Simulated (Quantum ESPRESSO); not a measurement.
# SrCl2 (Fm-3m): zone-centre phonons, part 2 of 4

Which modes does SrCl2 (Fm-3m) have at the zone centre?

Quantum ESPRESSO 7.5; DFT LDA, scalar-relativistic, plane waves, PseudoDojo norm-conserving pseudopotentials.

So far. Step 2 (A first look): A gap of 4.9 eV opens on this mesh, so the crystal is taken as an insulator; the start stands at -2.9 GPa. Step 4 (Self-consistent run for the response): The cell stands at -0.001 GPa, close enough for phonons.

## 5. Linear response at Γ

At q = 0 one unit cell holds all displacements; symmetry groups them into irreducible representations that are solved one by one. The response to a field gives ε∞ and the Born charges, which polar modes need.

The input, ph.in:

```
phonons
 &inputph
    prefix='x',
    outdir='./tmp',
    fildyn='g.dyn',
    tr2_ph=1.0d-18,
    epsil=.true.,
 /
0.000000000000 0.000000000000 0.000000000000
```

Command:

```bash
OMP_NUM_THREADS=1 mpirun -n 4 ph.x -nk 4 -in ph.in > ph.out
```

Output:

```text
[banners, grids, parts of the stress and lines that vanish by symmetry left out]
[banner, memory and clock lines left out]
Program PHONON v.7.5

     ./tmp/x.save/

     IMPORTANT: XC functional enforced from input :
     Exchange-correlation= PW
                           (   1   4   0   0   0   0   0)
     Any further DFT definition will be discarded
     Please, verify this is what you really want

     G-vector sticks info

     Reading collected, re-writing distributed wavefunctions in ./tmp/

     Number and degeneracy of irreps per q-point
       N         xq(1)         xq(2)         xq(3)   N irreps
       1   0.000000000   0.000000000   0.000000000       3
        3   3   3

     Calculation of q =    0.0000000   0.0000000   0.0000000

     phonons

     bravais-lattice index     =            2
     lattice parameter (alat)  =      12.8482  a.u.
     unit-cell volume          =     530.2361 (a.u.)^3
     number of atoms/cell      =            3
     number of atomic types    =            2
     kinetic-energy cut-off    =      75.0000  Ry
     charge density cut-off    =     300.0000  Ry
     convergence threshold     =      1.0E-18
     beta                      =       0.7000
     number of iterations used =            4
     Exchange-correlation= PW
                           (   1   4   0   0   0   0   0)

     celldm(1)=   12.84822  celldm(2)=    0.00000  celldm(3)=    0.00000
     celldm(4)=    0.00000  celldm(5)=    0.00000  celldm(6)=    0.00000

     crystal axes: (cart. coord. in units of alat)
               a(1) = ( -0.5000  0.0000  0.5000 )
               a(2) = (  0.0000  0.5000  0.5000 )
               a(3) = ( -0.5000  0.5000  0.0000 )

     reciprocal axes: (cart. coord. in units 2 pi/alat)
               b(1) = ( -1.0000 -1.0000  1.0000 )
               b(2) = (  1.0000  1.0000  1.0000 )
               b(3) = ( -1.0000  1.0000 -1.0000 )

     Atoms inside the unit cell:

     Cartesian axes

     site n.  atom      mass           positions (alat units)
        1  Sr     87.6200   tau(    1) = (    0.00000    0.00000    0.00000  )
        2  Cl     35.4500   tau(    2) = (   -0.75000    0.75000    0.75000  )
        3  Cl     35.4500   tau(    3) = (   -0.25000    0.25000    0.25000  )

     Computing dynamical matrix for
                    q = (   0.0000000   0.0000000   0.0000000 )

     49 Sym.Ops. (with q -> -q+G )

     G cutoff = 1254.4336  (  46367 G-vectors)     FFT grid: ( 54, 54, 54)
     number of k points=    29
                       cart. coord. in units 2pi/alat
        k(    1) = (   0.0000000   0.0000000   0.0000000), wk =   0.0039062
        k(    2) = (  -0.1250000   0.1250000  -0.1250000), wk =   0.0312500
        k(    3) = (  -0.2500000   0.2500000  -0.2500000), wk =   0.0312500
        [... further k-points left out ...]

     PseudoPot. # 1 for Sr read from file:
     ./pseudo/Sr.upf
     Pseudo is Norm-conserving + core correction, Zval = 10.0
     Using radial grid of 1812 points,  6 beta functions with:
                l(1) =   0
                l(2) =   0
                l(3) =   1
                l(4) =   1
                l(5) =   2
                l(6) =   2

     PseudoPot. # 2 for Cl read from file:
     ./pseudo/Cl.upf
     Pseudo is Norm-conserving + core correction, Zval =  7.0
     Using radial grid of 1016 points,  6 beta functions with:
                l(1) =   0
                l(2) =   0
                l(3) =   1
                l(4) =   1
                l(5) =   2
                l(6) =   2

     Mode symmetry, O_h (m-3m)  point group:

     Electric field:
     Dielectric constant
     Born effective charges as d Force / d E

     Atomic displacements:
     There are    3 irreducible representations

     Representation     1      3 modes -  To be done

     Representation     2      3 modes -  To be done

     Representation     3      3 modes -  To be done

     Alpha used in Ewald sum =   2.8000

     Electric Fields Calculation

      iter #   1   av.it.:   6.1
      thresh= 1.000E-02 alpha_mix =  0.700 |ddv_scf|^2 =  3.387E-08

      iter #   2   av.it.:  12.9
      thresh= 1.841E-05 alpha_mix =  0.700 |ddv_scf|^2 =  4.080E-09

      iter #   3   av.it.:  12.5
      thresh= 6.388E-06 alpha_mix =  0.700 |ddv_scf|^2 =  5.376E-11

      iter #   4   av.it.:  12.5
      thresh= 7.332E-07 alpha_mix =  0.700 |ddv_scf|^2 =  3.073E-12

      iter #   5   av.it.:  12.5
      thresh= 1.753E-07 alpha_mix =  0.700 |ddv_scf|^2 =  7.578E-14

      iter #   6   av.it.:  12.3
      thresh= 2.753E-08 alpha_mix =  0.700 |ddv_scf|^2 =  8.722E-17

      iter #   7   av.it.:  12.7
      thresh= 9.339E-10 alpha_mix =  0.700 |ddv_scf|^2 =  3.180E-18

      iter #   8   av.it.:  13.1
      thresh= 1.783E-10 alpha_mix =  0.700 |ddv_scf|^2 =  1.995E-20

     End of electric fields calculation

          Dielectric constant in cartesian axis

          (       3.130720866      -0.000000000      -0.000000000 )
          (      -0.000000000       3.130720866       0.000000000 )
          (      -0.000000000       0.000000000       3.130720866 )

          Effective charges (d Force / dE) in cartesian axis without acoustic sum rule applied (asr)

           atom    1  Sr    Mean Z*:        2.48877
      Ex  (        2.48877        0.00000        0.00000 )
      Ey  (        0.00000        2.48877        0.00000 )
      Ez  (       -0.00000        0.00000        2.48877 )
           atom    2  Cl    Mean Z*:       -1.24471
      Ex  (       -1.24471       -0.00000       -0.00000 )
      Ey  (        0.00000       -1.24471       -0.00000 )
      Ez  (       -0.00000       -0.00000       -1.24471 )
           atom    3  Cl    Mean Z*:       -1.24471
      Ex  (       -1.24471       -0.00000        0.00000 )
      Ey  (        0.00000       -1.24471        0.00000 )
      Ez  (        0.00000        0.00000       -1.24471 )

          Effective charges Sum: Mean:       -0.00064
             -0.00064        0.00000       -0.00000
             -0.00000       -0.00064       -0.00000
              0.00000       -0.00000       -0.00064

          Effective charges (d Force / dE) in cartesian axis with asr applied:
           atom    1  Sr    Mean Z*:        2.48898
      E*x (        2.48898        0.00000       -0.00000 )
      E*y (        0.00000        2.48898        0.00000 )
      E*z (       -0.00000        0.00000        2.48898 )
           atom    2  Cl    Mean Z*:       -1.24449
      E*x (       -1.24449       -0.00000       -0.00000 )
      E*y (       -0.00000       -1.24449       -0.00000 )
      E*z (       -0.00000       -0.00000       -1.24449 )
           atom    3  Cl    Mean Z*:       -1.24449
      E*x (       -1.24449       -0.00000        0.00000 )
      E*y (       -0.00000       -1.24449        0.00000 )
      E*z (        0.00000        0.00000       -1.24449 )

     Representation #   1 modes #   1   2   3

     Self-consistent Calculation

      iter #   1   av.it.:   6.6
      thresh= 1.000E-02 alpha_mix =  0.700 |ddv_scf|^2 =  2.109E-07

      iter #   2   av.it.:  12.9
      thresh= 4.592E-05 alpha_mix =  0.700 |ddv_scf|^2 =  5.779E-08

      iter #   3   av.it.:  12.2
      thresh= 2.404E-05 alpha_mix =  0.700 |ddv_scf|^2 =  1.611E-10

      iter #   4   av.it.:  12.6
      thresh= 1.269E-06 alpha_mix =  0.700 |ddv_scf|^2 =  2.115E-12

      iter #   5   av.it.:  12.7
      thresh= 1.454E-07 alpha_mix =  0.700 |ddv_scf|^2 =  7.209E-15

      iter #   6   av.it.:  12.8
      thresh= 8.491E-09 alpha_mix =  0.700 |ddv_scf|^2 =  1.537E-17

[...]
End of self-consistent calculation

     Convergence has been achieved

     Representation #   2 modes #   4   5   6

     Self-consistent Calculation

[...]
End of self-consistent calculation

     Convergence has been achieved

     Representation #   3 modes #   7   8   9

     Self-consistent Calculation

[...]
iter #   2   av.it.:  12.9
      thresh= 4.538E-05 alpha_mix =  0.700 |ddv_scf|^2 =  2.572E-08

      iter #   3   av.it.:  12.8
      thresh= 1.604E-05 alpha_mix =  0.700 |ddv_scf|^2 =  2.418E-10

      iter #   4   av.it.:  12.9
      thresh= 1.555E-06 alpha_mix =  0.700 |ddv_scf|^2 =  8.364E-12

      iter #   5   av.it.:  12.9
      thresh= 2.892E-07 alpha_mix =  0.700 |ddv_scf|^2 =  1.800E-13

      iter #   6   av.it.:  12.8
      thresh= 4.243E-08 alpha_mix =  0.700 |ddv_scf|^2 =  4.480E-16

      iter #   7   av.it.:  12.9
      thresh= 2.116E-09 alpha_mix =  0.700 |ddv_scf|^2 =  7.190E-18

      iter #   8   av.it.:  12.8
      thresh= 2.681E-10 alpha_mix =  0.700 |ddv_scf|^2 =  1.300E-19

     End of self-consistent calculation

     Convergence has been achieved

     Number of q in the star =    1
     List of q in the star:
          1   0.000000000   0.000000000   0.000000000

          Dielectric constant in cartesian axis

          (       3.130720866      -0.000000000      -0.000000000 )
          (      -0.000000000       3.130720866       0.000000000 )
          (      -0.000000000       0.000000000       3.130720866 )

          Effective charges (d Force / dE) in cartesian axis without acoustic sum rule applied (asr)

           atom    1  Sr    Mean Z*:        2.48877
      Ex  (        2.48877        0.00000        0.00000 )
      Ey  (        0.00000        2.48877        0.00000 )
      Ez  (       -0.00000        0.00000        2.48877 )
           atom    2  Cl    Mean Z*:       -1.24471
      Ex  (       -1.24471       -0.00000       -0.00000 )
      Ey  (        0.00000       -1.24471       -0.00000 )
      Ez  (       -0.00000       -0.00000       -1.24471 )
           atom    3  Cl    Mean Z*:       -1.24471
      Ex  (       -1.24471       -0.00000        0.00000 )
      Ey  (        0.00000       -1.24471        0.00000 )
      Ez  (        0.00000        0.00000       -1.24471 )

          Effective charges Sum: Mean:       -0.00064
             -0.00064        0.00000       -0.00000
             -0.00000       -0.00064       -0.00000
              0.00000       -0.00000       -0.00064

          Effective charges (d Force / dE) in cartesian axis with asr applied:
           atom    1  Sr    Mean Z*:        2.48898
      E*x (        2.48898        0.00000       -0.00000 )
      E*y (        0.00000        2.48898        0.00000 )
      E*z (       -0.00000        0.00000        2.48898 )
           atom    2  Cl    Mean Z*:       -1.24449
      E*x (       -1.24449       -0.00000       -0.00000 )
      E*y (       -0.00000       -1.24449       -0.00000 )
      E*z (       -0.00000       -0.00000       -1.24449 )
           atom    3  Cl    Mean Z*:       -1.24449
      E*x (       -1.24449       -0.00000        0.00000 )
      E*y (       -0.00000       -1.24449        0.00000 )
      E*z (        0.00000        0.00000       -1.24449 )

     Diagonalizing the dynamical matrix

     q = (    0.000000000   0.000000000   0.000000000 )

 **************************************************************************
     freq (    1) =      -0.008734 [THz] =      -0.291336 [cm-1]
     freq (    2) =      -0.008734 [THz] =      -0.291336 [cm-1]
     freq (    3) =      -0.008734 [THz] =      -0.291336 [cm-1]
     freq (    4) =       4.657217 [THz] =     155.348043 [cm-1]
     freq (    5) =       4.657217 [THz] =     155.348043 [cm-1]
     freq (    6) =       4.657217 [THz] =     155.348043 [cm-1]
     freq (    7) =       5.742958 [THz] =     191.564452 [cm-1]
     freq (    8) =       5.742958 [THz] =     191.564452 [cm-1]
     freq (    9) =       5.742958 [THz] =     191.564452 [cm-1]
 **************************************************************************

     Mode symmetry, O_h (m-3m)  point group:

     freq (   1-   3) =         -0.3  [cm-1]   --> T_1u G_15  G_4- I
     freq (   4-   6) =        155.3  [cm-1]   --> T_1u G_15  G_4- I
     freq (   7-   9) =        191.6  [cm-1]   --> T_2g G_25' G_5+ R
```

Elapsed: 9.2 min, on 4 MPI ranks of Arm Neoverse V2, shared host; 34 min of CPU time.

Read from the output:

```yaml
miss_of_the_charge_sum_rule: 6.50e-4 e
largest_acoustic_frequency_at_the_zone_centre_before_the_sum_rule: -0.29 cm⁻¹
highest_optical_zone_centre_mode_no_lo_to_term: 191.6 cm⁻¹
lowest_optical_zone_centre_mode: 155.3 cm⁻¹
mean_high_frequency_dielectric_constant: 3.131
largest_born_charge_in_size_third_of_the_trace: 2.489 e
```

Born charge (rows field, columns displacement), before the sum rule (e), principal values of the symmetric part by kind of site:

```tsv
atom	atoms with these values	low	middle	high	mean
Sr1	1	2.49	2.49	2.49	2.49
Cl2	2	-1.24	-1.24	-1.24	-1.24
```

In full for Cl2:

```
-1.24  0.00  0.00
 0.00 -1.24  0.00
 0.00  0.00 -1.24
```

High-frequency dielectric tensor:

```
3.13 0.00 0.00
0.00 3.13 0.00
0.00 0.00 3.13
```

The acoustic modes at Γ come out as far as 0.3 cm⁻¹ from zero, where they should vanish, a small numerical error; the Born charges miss their sum rule by 6.5e-4 e, which is good.

## 6. Modes with the sum rule

A rigid shift of the crystal must cost nothing, but grids and finite bases break this; the acoustic sum rule is imposed before the matrix is diagonalised again. With Born charges the intensities follow, and the static dielectric tensor.

The input, dynmat.in:

```
 &input
    fildyn='g.dyn',
    asr='simple',
    fileig='dynmat.eig',
    lperm=.true.,
 /
```

Command:

```bash
dynmat.x -in dynmat.in > dynmat.out
```

Output:

```text
[banner, memory and clock lines left out]
Program DYNMAT v.7.5

     Reading Dynamical Matrix from file g.dyn
     ...Force constants read
     ...epsilon and Z* read
     A direction for q was not specified:TO-LO splitting will be absent

     Polarizability (A^3 units)
     multiply by 0.584713 for Clausius-Mossotti correction
        13.322611   -0.000000   -0.000000
        -0.000000   13.322611    0.000000
        -0.000000    0.000000   13.322611

     IR activities are in (D/A)^2/amu units

# mode   [cm-1]    [THz]      IR
    1     -0.00   -0.0000    0.0000
    2     -0.00   -0.0000    0.0000
    3     -0.00   -0.0000    0.0000
    4    155.35    4.6572    3.6471
    5    155.35    4.6572    3.6471
    6    155.35    4.6572    3.6471
    7    191.57    5.7430    0.0000
    8    191.57    5.7430    0.0000
    9    191.57    5.7430    0.0000

Electronic dielectric permittivity tensor (relative, adimensional)
         3.130721   -0.000000   -0.000000
        -0.000000    3.130721    0.000000
        -0.000000    0.000000    3.130721

 ... with zone-center polar mode contributions
         7.232862   -0.000000    0.000000
        -0.000000    7.232862    0.000000
         0.000000    0.000000    7.232862

[end of the log left out, with the tail of the file of modes that dynmat.x writes under the same name]
```

Elapsed: 0.54 s, on 1 thread.

This step gave:

* mean static dielectric constant: 7.233

Unit eigenvectors of the mass-weighted matrix after the sum rule; no LO-TO term. The modes at Γ (shares of kinetic energy by element, %):

```tsv
mode	frequency (cm⁻¹)	symmetry	Sr %	Cl %
1	0.0	acoustic	55	45
2	0.0	acoustic	55	45
3	0.0	acoustic	55	45
4	155.4	T1u	45	55
5	155.4	T1u	45	55
6	155.4	T1u	45	55
7	191.6	T2g	0	100
8	191.6	T2g	0	100
9	191.6	T2g	0	100
```

Displacements in mode 4 (155.4 cm⁻¹), the largest set to 1:
```
Sr1  0.48  0.81  0.20
Cl2 -0.60 -1.00 -0.24
Cl3 -0.60 -1.00 -0.24
```

Displacements in mode 9 (191.6 cm⁻¹), the largest set to 1:
```
Sr1  0.00  0.00  0.00
Cl2  0.78  1.00 -0.24
Cl3 -0.78 -1.00  0.24
```

Degenerate modes summed, no LO-TO term. Lines of the infrared spectrum (strongest = 100):

```tsv
position (cm⁻¹)	lines merged	label	IR intensity, relative
155	3	T1u	100
192	3	T2g	0.0
```

Static dielectric tensor (ions relaxed, fixed cell):

```
7.23 0.00 0.00
0.00 7.23 0.00
0.00 0.00 7.23
```

The rule moves no optical mode by more than 0.1 cm⁻¹.

## 7. The LO-TO splitting (1 0 0)

A longitudinal polar mode sets up a macroscopic field that stiffens it; the term hangs on the direction from which q goes to zero.

The input, dynmat.in:

```
 &input
    fildyn='g.dyn',
    asr='simple',
    fileig='dynmat.eig',
    q(1)=1.0,
    q(2)=0.0,
    q(3)=0.0,
 /
```

Command:

```bash
dynmat.x -in dynmat.in > dynmat.out
```

Output:

```text
[banner, memory and clock lines left out]
Program DYNMAT v.7.5

     Reading Dynamical Matrix from file g.dyn
     ...Force constants read
     ...epsilon and Z* read

     Polarizability (A^3 units)
     multiply by 0.584713 for Clausius-Mossotti correction
        13.322611   -0.000000   -0.000000
        -0.000000   13.322611    0.000000
        -0.000000    0.000000   13.322611

     IR activities are in (D/A)^2/amu units

# mode   [cm-1]    [THz]      IR
    1     -0.00   -0.0000    0.0000
    2     -0.00   -0.0000    0.0000
    3      0.00    0.0000    0.0000
    4    155.35    4.6572    3.6471
    5    155.35    4.6572    3.6471
    6    191.57    5.7430    0.0000
    7    191.57    5.7430    0.0000
    8    191.57    5.7430    0.0000
    9    236.12    7.0788    3.6471

[end of the log left out, with the tail of the file of modes that dynmat.x writes under the same name]
```

Wall time 0.47 s (1 thread).

Read from the output:

- highest mode moved by the LO-TO term: 236.1 cm⁻¹

Zone-centre frequencies as printed; negative means imaginary. Modes:

```tsv
mode	frequency (cm⁻¹)
1	0
2	0
3	0
4	155.3
5	155.3
6	191.6
7	191.6
8	191.6
9	236.1
```

The field moves one mode, from 155 to 236 cm⁻¹; the others stay.

## 8. Ground state, volume × 0.94

Bonds stiffen under compression, so frequencies follow the volume; the atoms are not relaxed anew.

The input, scf.in:

```
 &control
    calculation='scf',
    prefix='x',
    outdir='./tmp',
    pseudo_dir='./pseudo',
    tprnfor=.true.,
    tstress=.true.,
 /
 &system
    ibrav=2,
    celldm(1)=12.58594132,
    nat=3,
    ntyp=2,
    ecutwfc=75.0,
    occupations='fixed',
    nbnd=14,
 /
 &electrons
    conv_thr=1.0d-12,
    mixing_beta=0.7,
    electron_maxstep=100,
 /
ATOMIC_SPECIES
 Sr     87.6200  Sr.upf
 Cl     35.4500  Cl.upf
ATOMIC_POSITIONS crystal
 Sr     0.000000000   0.000000000   0.000000000
 Cl     0.750000000   0.750000000   0.750000000
 Cl     0.250000000   0.250000000   0.250000000
K_POINTS automatic
 8 8 8 0 0 0
```

Command:

```bash
OMP_NUM_THREADS=1 mpirun -n 4 pw.x -nk 4 -in scf.in > scf.out
```

Output:

```text
[banners, grids, parts of the stress and lines that vanish by symmetry left out]
[banner, memory and clock lines left out]
Program PWSCF v.7.5

[...]
kinetic-energy cutoff     =      75.0000  Ry
     charge density cutoff     =     300.0000  Ry
     scf convergence threshold =      1.0E-12
[...]
Exchange-correlation= SLA  PW   NOGX NOGC
                           (   1   4   0   0   0   0   0)
[...]
48 Sym. Ops., with inversion, found
[...]
number of k points=    29
[...]
c_bands:  1 eigenvalues not converged
[...]
End of self-consistent calculation
[...]
highest occupied, lowest unoccupied level (ev):     4.3506    9.3907
!    total energy              =    -134.69923451 Ry
[...]
convergence has been achieved in  11 iterations
[...]
atom    1 type  1   force =     0.00000000    0.00000000   -0.00000000
     atom    2 type  2   force =     0.00000000    0.00000000    0.00000000
     atom    3 type  2   force =     0.00000000    0.00000000    0.00000000
     Total force =     0.000000     Total SCF correction =     0.000000
[...]
total   stress  (Ry/bohr**3)                   (kbar)     P=       31.38
[...]
XML data file, charge density, pseudopotentials, collected wavefunctions
```

It took 32 s on 4 MPI ranks.

This step gave:

| Item | Value |
| --- | --- |
| volume per atom | 24.62 Å³ |
| pressure | 3.138 GPa |
| gap on the k-mesh | 5.040 eV |

[end of part 2 of 4]

[Host names and launcher messages were left out of these logs when they were recorded.]

[Logs are printed without paths, hosts, clocks, repeated set-up lines and the standing remarks that a program may print on its own settings, such as how far it seeks lower states.]

[Hosts, paths, dates, database ids (printed as entryN), source tags and the programs' standing remarks are cut or masked in the printed files.]
